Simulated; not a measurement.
# Simulated STM of Ir(210), part 2 of 3

What would an STM show on Ir(210) at several biases?

Plane-wave DFT, PBE-D3(BJ), built-in PAW (the session's first sound run).

So far. Step 2 (Relaxing the slab): The work function of the upper face is 4.96 eV.

## 3. Images and spectra

This step: plane-wave DFT, PBE-D3(BJ), built-in PAW; Tersoff-Hamann images.

In the Tersoff-Hamann model the current follows the density of the states between the Fermi level and the bias, at the tip's place. That density is a faint tail, so the mesh is dense, empty bands are added and converged tightly, and narrow windows give the spectrum.

File input.yaml:

```yaml
crystal:
  lattice:
    - [3.84, 0.0, 0.0]
    - [-1.92, 4.29325052, 0.0]
    - [0.0, 0.0, 25.5865010336]
  atoms:
    - { symbol: Ir, position: [0.1, 0.2, 0.3322064236] }
    - { symbol: Ir, position: [0.8, 0.6, 0.3657651389] }
    - { symbol: Ir, position: [0.5, 0.0, 0.3993238541] }
    - { symbol: Ir, position: [0.2017180429, 0.4036821775, 0.4307302794] }
    - { symbol: Ir, position: [0.9022734483, 0.8046354533, 0.4656823955] }
    - { symbol: Ir, position: [0.6003278544, 0.2007145375, 0.4991961284] }
    - { symbol: Ir, position: [0.2969885585, 0.5940008522, 0.5311802118] }
    - { symbol: Ir, position: [-0.0033209598, -0.0068863488, 0.5655226584] }
    - { symbol: Ir, position: [0.701926185, 0.4039415509, 0.6013439414] }
    - { symbol: Ir, position: [0.4000321383, 0.8004013027, 0.6317207621] }
    - { symbol: Ir, position: [0.1001893083, 0.2000471264, 0.6610706591] }
kpoints:
  mp_grid: { grid: [18, 14, 1] }
hamiltonian:
  xc: pbe
  dispersion: d3bj
scf:
  occupations: { method: fermi_dirac, width: 0.05 }
  convergence: { dr2_threshold: 1.0e-09 }
  n_extra_bands: 23
efield:
  axis: 3
  dipole_correction: true
  ramp_position: 0.97
  ramp_width: 0.06
output:
  band_densities:
    - { e_range: [-0.2, 0] }
    - { e_range: [-0.7, 0] }
    - { e_range: [-1.5, 0] }
    - { e_range: [0, 0.2] }
    - { e_range: [0, 0.7] }
    - { e_range: [0, 1.5] }
    - { e_range: [-2.0, -1.8] }
    - { e_range: [-1.8, -1.6] }
    - { e_range: [-1.6, -1.4] }
    - { e_range: [-1.4, -1.2] }
    - { e_range: [-1.2, -1.0] }
    - { e_range: [-1.0, -0.8] }
    - { e_range: [-0.8, -0.6] }
    - { e_range: [-0.6, -0.4] }
    - { e_range: [-0.4, -0.2] }
    - { e_range: [0.2, 0.4] }
    - { e_range: [0.4, 0.6] }
    - { e_range: [0.6, 0.8] }
    - { e_range: [0.8, 1.0] }
    - { e_range: [1.0, 1.2] }
    - { e_range: [1.2, 1.4] }
    - { e_range: [1.4, 1.6] }
    - { e_range: [1.6, 1.8] }
    - { e_range: [1.8, 2.0] }
  band_residual_tolerance: 0.0001
  dos: { projected: true, e_range: [-5, 4] }
  write_potential: true
  write_density: true
  volumetric_format: npy
```

Run with:

```sh
dft run input.yaml --threads 4 --pin off --max-ram 6144MiB --backend cpu --events-out ev --progress --plain --runs-dir out
```

Numbers of over 12 decimals in the logs are rounded to 6 here.

What it wrote:

```text
[...]
Crystal: 11 atoms, lattice volume = 421.821 Å³
Basis set: ecut = 420 eV, 8217 PW (Γ)
Bands: 117, of which v1, the nominal top of the filled ones, is band 94 counted from 1 (93 counted from 0)
Symmetry: 1 space group operations
[...]
k-points: 128 of 252 (time reversal used)
[...]
SCF iter   1: F=—  HF=-131288.061335 eV  |F-HF|=—  |Δ(HF+E_count)|=         —  Δρ=1.00e-2  dr2=3.55e0  ethr=1.77e-3  p=-0.014 e·Å  D=-6.02e-3 V/Å  ΔV_dip=0.15 eV  dr2_dipole=3.33e-1  V_vac-E_F(+/−)=4.74/4.59 eV  ⟨swp⟩=7.5  Hψ=60540  notcnv=0  defer=690
[...]
SCF iter  11: F=-131287.996098 eV  HF=-131287.996098 eV  |F-HF|=0.00e0  |Δ(HF+E_count)|=   1.34e-9  Δρ=1.70e-7  dr2=2.14e-10  ethr=1.00e-12  p=-0.006 e·Å  D=-2.70e-3 V/Å  ΔV_dip=0.07 eV  dr2_dipole=8.84e-13  V_vac-E_F(+/−)=4.96/4.89 eV  ⟨swp⟩=20.6  Hψ=57811  notcnv=0
SCF 1 converged in 11 iterations: F = -131287.996098 eV  dr2 = 2.14e-10
[...]
NSCF: frozen V_eff on 12 k-points
efield: sawtooth ramp at fractional position 0.9700 (kept from the solve that this one continues, or follows in the run), width 0.0600; the density the first Hamiltonian is built on has a dipole p = -0.006 e·Å; the dipole correction subtracts the counter field D = -2.70e-3 V/Å, which shifts the + side's vacuum level by +0.07 eV against the − side's; the planar-averaged density in the ramp window peaks in size at 2.4e-6 e/Å³
[...]
SCF converged after 11 iterations
Free energy (F): -131287.996098 eV
[...]
Internal energy: -131287.884526 eV  (E = F + TS)
E sigma→0 (E₀):  -131287.940312 eV
Entropy (-TS):   -0.111572 eV (-10.143 meV/atom)
Fermi energy:    6.362118 eV
Dipole field:    D = -0.002702 V/Å  (p = -0.006298 e·Å, saw-weighted, corrected)
Work function:   Φ+ = 4.9568 eV   Φ− = 4.8877 eV
[...]
--- Band table (eV; the first three rows and the last of 128) ---
  k-point 0: bands = [... 90 lower, 5.8293, 6.0371, 6.2988, 6.4446, 6.6073, 6.8424, 6.9143, 7.0549, ... 19 higher]
  k-point 1: bands = [... 90 lower, 5.8911, 6.0731, 6.2740, 6.3455, 6.6377, 6.7795, 6.9147, 6.9435, ... 19 higher]
  k-point 2: bands = [... 90 lower, 6.0138, 6.1436, 6.1538, 6.2821, 6.6515, 6.6789, 6.7932, 6.8423, ... 19 higher]
  k-point 127: bands = [... 90 lower, 5.7812, 6.1914, 6.3429, 6.3766, 6.4617, 6.6845, 6.8344, 6.9846, ... 19 higher]
--- Band densities, each state counted as filled ---
  window                                       electrons  max residual (eV)  cut levels
  e_range: [-0.2, 0]                            2.714286             4.2e-6           0
  e_range: [-0.7, 0]                            9.531746             4.2e-6           0
  e_range: [-1.5, 0]                           20.682540             4.2e-6           0
  e_range: [0, 0.2]                             2.761905             3.3e-5           0
  e_range: [0, 0.7]                             9.888889             4.6e-5           0
  e_range: [0, 1.5]                            19.500000             4.6e-5           0
  e_range: [-2, -1.8]                           2.515873             1.6e-6           0
  e_range: [-1.8, -1.6]                         2.492063             1.5e-6           0
  e_range: [-1.6, -1.4]                         2.531746             1.6e-6           0
  e_range: [-1.4, -1.2]                         2.730159             1.7e-6           0
  e_range: [-1.2, -1]                           2.412698             1.6e-6           0
  e_range: [-1, -0.8]                           3.182540             2.5e-6           0
  e_range: [-0.8, -0.6]                         2.706349             2.7e-6           0
  e_range: [-0.6, -0.4]                         2.682540             2.7e-6           0
  e_range: [-0.4, -0.2]                         2.880952             2.7e-6           0
  e_range: [0.2, 0.4]                           2.349206             2.6e-5           0
  e_range: [0.4, 0.6]                           3.285714             3.3e-5           0
  e_range: [0.6, 0.8]                           3.357143             4.6e-5           0
  e_range: [0.8, 1]                             3.071429             3.5e-5           0
  e_range: [1, 1.2]                             2.500000             2.4e-5           0
  e_range: [1.2, 1.4]                           1.579365             2.9e-5           0
  e_range: [1.4, 1.6]                           0.920635             2.6e-5           0
  e_range: [1.6, 1.8]                           0.746032             2.7e-5           0
  e_range: [1.8, 2]                             0.555556             2.6e-5           0
```

Elapsed: 6 min, on 4 threads of Arm Neoverse V1, shared host; peak memory 5.8 GiB.

This step gave:

```yaml
energy_at_zero_smearing: -131287.9403 eV
work_function_upper_face: 4.957 eV
work_function_lower_face: 4.888 eV
dipole_along_the_normal: -0.006298 e·Å
decay_constant_at_minus_0p2_v: 1.232 Å⁻¹
decay_constant_at_minus_0p7_v: 1.258 Å⁻¹
decay_constant_at_minus_1p5_v: 1.278 Å⁻¹
decay_constant_at_plus_0p2_v: 1.217 Å⁻¹
decay_constant_at_plus_0p7_v: 1.156 Å⁻¹
decay_constant_at_plus_1p5_v: 1.123 Å⁻¹
step_between_the_vacuum_levels: 0.06912 eV
```

Tip height over the top atom over a1 and a2. Constant current at the density 1.891e-05 e/Å^3, sample bias +0.2 V.

Values in Å, 12 rows by 16 columns, each cell a mean:
```
3.54 3.53 3.51 3.47 3.44 3.41 3.38 3.37 3.38 3.40 3.43 3.47 3.50 3.52 3.54 3.54
3.43 3.42 3.40 3.37 3.35 3.33 3.32 3.32 3.33 3.35 3.37 3.40 3.42 3.43 3.44 3.44
3.32 3.32 3.31 3.31 3.30 3.30 3.30 3.30 3.30 3.31 3.31 3.32 3.32 3.33 3.33 3.32
3.27 3.29 3.31 3.32 3.33 3.34 3.34 3.33 3.31 3.29 3.27 3.25 3.24 3.23 3.24 3.25
3.32 3.35 3.38 3.40 3.42 3.42 3.41 3.38 3.36 3.32 3.28 3.25 3.23 3.23 3.25 3.28
3.42 3.46 3.49 3.50 3.51 3.50 3.48 3.45 3.41 3.37 3.32 3.29 3.28 3.30 3.33 3.37
3.55 3.58 3.60 3.61 3.60 3.59 3.56 3.52 3.48 3.43 3.39 3.37 3.38 3.42 3.46 3.50
3.63 3.66 3.67 3.67 3.66 3.63 3.60 3.55 3.51 3.47 3.44 3.44 3.46 3.51 3.55 3.59
3.69 3.70 3.71 3.70 3.68 3.65 3.61 3.57 3.52 3.49 3.48 3.50 3.53 3.58 3.62 3.66
3.71 3.72 3.71 3.70 3.67 3.63 3.59 3.55 3.51 3.50 3.51 3.53 3.58 3.62 3.66 3.69
3.69 3.69 3.68 3.66 3.62 3.59 3.54 3.50 3.48 3.48 3.50 3.54 3.58 3.63 3.66 3.68
3.64 3.64 3.62 3.59 3.55 3.51 3.47 3.45 3.44 3.45 3.48 3.52 3.56 3.60 3.62 3.64
```
Columns: a1 from 0 to 0.963; rows upwards: a2 from 0 to 0.938.

Tip height over the top atom over a1 and a2. Constant current at the density 1.921e-04 e/Å^3, sample bias +1.5 V.

Values in Å, 12 rows by 16 columns, each cell a mean:
```
3.51 3.50 3.47 3.44 3.41 3.38 3.35 3.34 3.34 3.36 3.40 3.43 3.46 3.49 3.51 3.51
3.39 3.38 3.36 3.33 3.31 3.29 3.28 3.28 3.29 3.31 3.33 3.35 3.37 3.39 3.40 3.40
3.28 3.28 3.28 3.27 3.27 3.26 3.26 3.26 3.27 3.27 3.27 3.28 3.28 3.29 3.29 3.29
3.25 3.27 3.29 3.31 3.32 3.32 3.32 3.31 3.30 3.28 3.25 3.23 3.22 3.21 3.22 3.23
3.32 3.36 3.39 3.41 3.42 3.42 3.41 3.39 3.36 3.32 3.28 3.25 3.23 3.23 3.25 3.28
3.44 3.48 3.51 3.52 3.53 3.52 3.50 3.47 3.43 3.39 3.34 3.31 3.30 3.32 3.35 3.39
3.58 3.61 3.63 3.64 3.63 3.62 3.59 3.55 3.50 3.45 3.42 3.40 3.41 3.44 3.48 3.53
3.66 3.68 3.70 3.70 3.69 3.66 3.62 3.58 3.53 3.49 3.46 3.46 3.49 3.53 3.58 3.62
3.71 3.73 3.73 3.73 3.70 3.67 3.63 3.58 3.54 3.51 3.50 3.51 3.55 3.59 3.64 3.68
3.72 3.73 3.73 3.71 3.68 3.64 3.60 3.55 3.52 3.50 3.51 3.54 3.58 3.63 3.67 3.70
3.69 3.69 3.68 3.66 3.62 3.58 3.54 3.50 3.47 3.47 3.50 3.53 3.58 3.62 3.65 3.68
3.63 3.62 3.60 3.57 3.54 3.50 3.46 3.43 3.42 3.43 3.46 3.50 3.54 3.58 3.61 3.62
```
Columns: a1 from 0 to 0.963; rows upwards: a2 from 0 to 0.938.

Tip height over the top atom over a1 and a2. Constant current at the density 1.306e-05 e/Å^3, sample bias -0.2 V.

Ten even steps from '_' (3.25 Å) to '@' (3.68 Å):
```
%%%%%%########******++++++++++++********########%%%%%%
**********++++++++============++++++++++**************
==============------------------============++++++++++
----::::::::::::::::::::::::::::::::------------------
..........::::::::::::::::::::........................
__........::::::::::::::::........____________________
....::::::::::----::::::::::......__________________..
::--------==========------::::::......______......::::
====++++++++++++++++++======----::::::::::::::::----==
**********************++++++======--------======++++++
####%%%%%%%%%%########******++++++++++++++++++****####
%%%%@@@@@@@@%%%%%%%%######********++********######%%%%
@@@@@@@@@@@@@@@@%%%%%%######**********######%%%%%%@@@@
@@@@@@@@@@@@@@@@%%%%%%######******########%%%%@@@@@@@@
@@@@@@@@@@@@@@%%%%%%######********######%%%%%%@@@@@@@@
@@@@@@%%%%%%%%######****************######%%%%%%%%@@@@
```
Columns: a1 from 0 to 0.963; rows upwards: a2 from 0 to 0.938.

Tip height over the top atom over a1 and a2. Constant current at the density 8.742e-05 e/Å^3, sample bias -1.5 V.

Ten even steps from '0' (3.27 Å) to '9' (3.67 Å):
```
877777666555555556667777788
666655555444444555555666666
444444444444444444444444444
333333333333333333333333333
112222233333222222111111111
112222333333222111000000000
122333333333322111000000001
334444554444332211100001122
455566666555443322111222334
667777777665554433333334455
788888887776655444444555667
899999988877665555555667788
999999998877666656666778899
999999988877666666677788999
999999888776666666777888999
998888777666666666677788889
```
Columns: a1 from 0 to 0.963; rows upwards: a2 from 0 to 0.938.

Density over a1 and a2. Constant height 3.5 Å over the top atom, sample bias +0.2 V.

Values in units of 1e-5 e/Å³, 12 rows by 16 columns, each cell a mean:
```
2.1 2.0 1.9 1.8 1.7 1.5 1.5 1.4 1.4 1.5 1.6 1.7 1.9 2.0 2.1 2.1
1.6 1.6 1.5 1.4 1.4 1.3 1.3 1.3 1.3 1.4 1.4 1.5 1.6 1.6 1.6 1.6
1.3 1.3 1.3 1.2 1.2 1.2 1.2 1.2 1.2 1.2 1.3 1.3 1.3 1.3 1.3 1.3
1.2 1.2 1.2 1.3 1.3 1.3 1.3 1.3 1.3 1.2 1.2 1.1 1.1 1.1 1.1 1.1
1.3 1.4 1.5 1.5 1.6 1.6 1.5 1.5 1.4 1.3 1.2 1.1 1.1 1.1 1.1 1.2
1.6 1.7 1.8 1.9 1.9 1.9 1.8 1.7 1.5 1.4 1.3 1.2 1.2 1.2 1.3 1.4
2.1 2.3 2.4 2.5 2.5 2.4 2.2 2.0 1.8 1.6 1.5 1.4 1.5 1.6 1.7 1.9
2.7 2.8 2.9 2.9 2.8 2.7 2.4 2.2 1.9 1.8 1.7 1.7 1.7 1.9 2.2 2.4
3.1 3.2 3.3 3.2 3.0 2.8 2.5 2.2 2.0 1.9 1.8 1.9 2.0 2.3 2.6 2.9
3.3 3.4 3.4 3.2 3.0 2.7 2.4 2.1 1.9 1.9 1.9 2.1 2.3 2.6 2.9 3.1
3.2 3.2 3.1 2.9 2.6 2.4 2.1 1.9 1.8 1.8 1.9 2.1 2.3 2.6 2.9 3.0
2.7 2.7 2.6 2.4 2.2 2.0 1.8 1.7 1.6 1.7 1.8 2.0 2.2 2.4 2.6 2.7
```
Columns: a1 from 0 to 0.963; rows upwards: a2 from 0 to 0.938.

The local density of states 4 A over the top atom by energy, zero at the Fermi level; values in e/(Å³ eV):

| energy (eV) | mean over the cell | over Ir (atom 11) |
| --- | --- | --- |
| -1.90 | 6.1e-6 | 6.8e-6 |
| -1.70 | 5.3e-6 | 5.9e-6 |
| -1.50 | 5.2e-6 | 6.5e-6 |
| -1.30 | 6.0e-6 | 7.2e-6 |
| -1.10 | 8.1e-6 | 1.0e-5 |
| -0.90 | 2.0e-5 | 2.6e-5 |
| -0.70 | 2.5e-5 | 3.5e-5 |
| -0.50 | 2.5e-5 | 3.8e-5 |
| -0.30 | 1.6e-5 | 2.3e-5 |
| -0.10 | 1.9e-5 | 2.7e-5 |
| 0.10 | 2.8e-5 | 4.5e-5 |
| 0.30 | 2.8e-5 | 4.1e-5 |
| 0.50 | 6.1e-5 | 9.7e-5 |
| 0.70 | 7.2e-5 | 1.2e-4 |
| 0.90 | 4.8e-5 | 7.9e-5 |
| 1.10 | 3.0e-5 | 5.1e-5 |
| 1.30 | 3.0e-5 | 4.5e-5 |
| 1.50 | 2.6e-5 | 3.9e-5 |
| 1.70 | 3.5e-5 | 5.4e-5 |
| 1.90 | 2.2e-5 | 3.5e-5 |

States from 0 to 1.5 eV. Planar mean of the window's density against height over the top atom:

| height over the top atom (Å) | planar mean of the window's density (e/Å³) |
| --- | --- |
| 1.50 | 0.0145 |
| 1.75 | 0.00867 |
| 2.00 | 0.00509 |
| 2.25 | 0.00297 |
| 2.50 | 0.00173 |
| 2.75 | 0.00101 |
| 3.00 | 5.8e-4 |
| 3.25 | 3.3e-4 |
| 3.50 | 1.9e-4 |
| 3.75 | 1.1e-4 |
| 4.00 | 6.3e-5 |
| 4.25 | 3.6e-5 |
| 4.50 | 2.0e-5 |
| 4.75 | 1.1e-5 |
| 5.00 | 6.5e-6 |
| 5.25 | 3.7e-6 |
| 5.50 | 2.1e-6 |
| 5.75 | 1.2e-6 |
| 6.00 | 6.8e-7 |
| 6.25 | 3.8e-7 |
| 6.50 | 2.2e-7 |
| 6.75 | 1.2e-7 |
| 7.00 | 7.0e-8 |

Projected DOS per atom over height of the atomic layer and energy from the Fermi level. Layers: Ir Ir Ir Ir Ir Ir Ir Ir Ir Ir Ir from below.

Ten even steps from '_' (0.17 states/eV) to '@' (2.25 states/eV), each cell a mean:
```
______________________
______________________
______________________
______________________
______________________
______________________
::::::::::::::::::--::
++++++++********==++++
**++++++==**==++==++**
##++====--::--======##
@@**--==--::--====++@@
@@++==----------==++%%
##====::--++==--==++**
##++==----==----==++++
##++==----------==++**
##++------::------++++
%%**--==--::------****
****==++++++++++==****
****##**##%%##++**==**
++++**====**++==**==**
--++============**====
::++============++++--
```
Columns: height of the atomic layer (Å) from 8.5 to 16.9 (not evenly spaced); rows upwards: energy from the Fermi level (eV) from -4.97 to 3.92.

Band density in the ca plane at fractional y = 0.200, with atoms of Ir within 0.2 Å of it.

Ten steps, logarithmic in the rise over the least value, from '0' (0.00 Å⁻³) to '9' (0.14 Å⁻³), each cell a mean:
```
00134788873134442222223444215888864210000000
00123566531233322355532233322456543100000000
00012333213454323567652134543223332100000000
00011222124666423677763245654222221100000000
00012222124565323677753235554222221100000000
00123444322343222467642123432234432100000000
00124677752133332234322333213677753210000000
00135799984135543211123454226999864210000000
00135789985135664210124564237998864210000000
00135799985135654211124554226999864210000000
```
Columns run along c (16.0 Å, from fractional 0.23 to 0.86 of the cell), rows up along a (3.8 Å). Atoms in or near the plane, at fractional coordinates: Ir at (0.33, 0.10), Ir at (0.50, 0.60), Ir at (0.66, 0.10).

Band density in the ca plane at fractional y = 0.200, with atoms of Ir within 0.2 Å of it.

Ten steps, logarithmic in the rise over the least value, from '0' (0.00 Å⁻³) to '9' (0.45 Å⁻³), each cell a mean:
```
00135789874124432223223444225798764210000000
00123566542233222356532233322456543110000000
00012333223454323577752234543233322100000000
00011222124665423677763245664322221100000000
00012222224555323677753235554222221100000000
00123444422343222467642223432344432100000000
00124677753123332244422333213677653210000000
00235799985235543211123454236899864310000000
01246899996236654210124565247999975310000000
01246899996235654211124565237999975310000000
```
Columns run along c (16.0 Å, from fractional 0.23 to 0.86 of the cell), rows up along a (3.8 Å). Atoms in or near the plane, at fractional coordinates: Ir at (0.33, 0.10), Ir at (0.50, 0.60), Ir at (0.66, 0.10).

Band density in the ca plane at fractional y = 0.200, with atoms of Ir within 0.2 Å of it.

Values in Å⁻³, 6 rows by 16 columns, each cell a mean:
```
0.00 0.06 0.40 0.19 0.03 0.04 0.06 0.08 0.04 0.04 0.15 0.34 0.06 0.00 0.00 0.00
0.00 0.02 0.05 0.03 0.10 0.03 0.23 0.30 0.03 0.09 0.04 0.05 0.02 0.00 0.00 0.00
0.00 0.01 0.02 0.04 0.16 0.05 0.28 0.34 0.05 0.15 0.06 0.02 0.01 0.00 0.00 0.00
0.00 0.03 0.16 0.07 0.05 0.03 0.14 0.20 0.03 0.05 0.05 0.13 0.03 0.00 0.00 0.00
0.01 0.10 0.62 0.38 0.04 0.08 0.03 0.03 0.07 0.05 0.32 0.55 0.10 0.01 0.00 0.00
0.01 0.14 0.69 0.52 0.05 0.13 0.03 0.02 0.11 0.07 0.46 0.64 0.14 0.01 0.00 0.00
```
Columns run along c (16.0 Å, from fractional 0.23 to 0.86 of the cell), rows up along a (3.8 Å). Atoms in or near the plane, at fractional coordinates: Ir at (0.33, 0.10), Ir at (0.50, 0.60), Ir at (0.66, 0.10).

By hand: a state at energy E under a flat barrier decays with κ = 0.512 √(barrier in eV) Å⁻¹. For the window at +0.2 V the mean barrier is 4.96 − (+0.10) = 4.86 eV, so κ = 1.13 Å⁻¹ for states at the zone centre; the fit gives 1.22 Å⁻¹. It is larger, as for states with momentum along the surface, which decay faster.

Over the biases and setpoints the corrugation runs from 0.39 to 0.54 Å.

[end of part 2 of 3]

[Logs are printed without paths, hosts, clocks, repeated set-up lines and the standing remarks that a program may print on its own settings, such as how far it seeks lower states.]

[Hosts, paths, dates, database ids (printed as entryN), source tags and the programs' standing remarks are cut or masked in the printed files.]
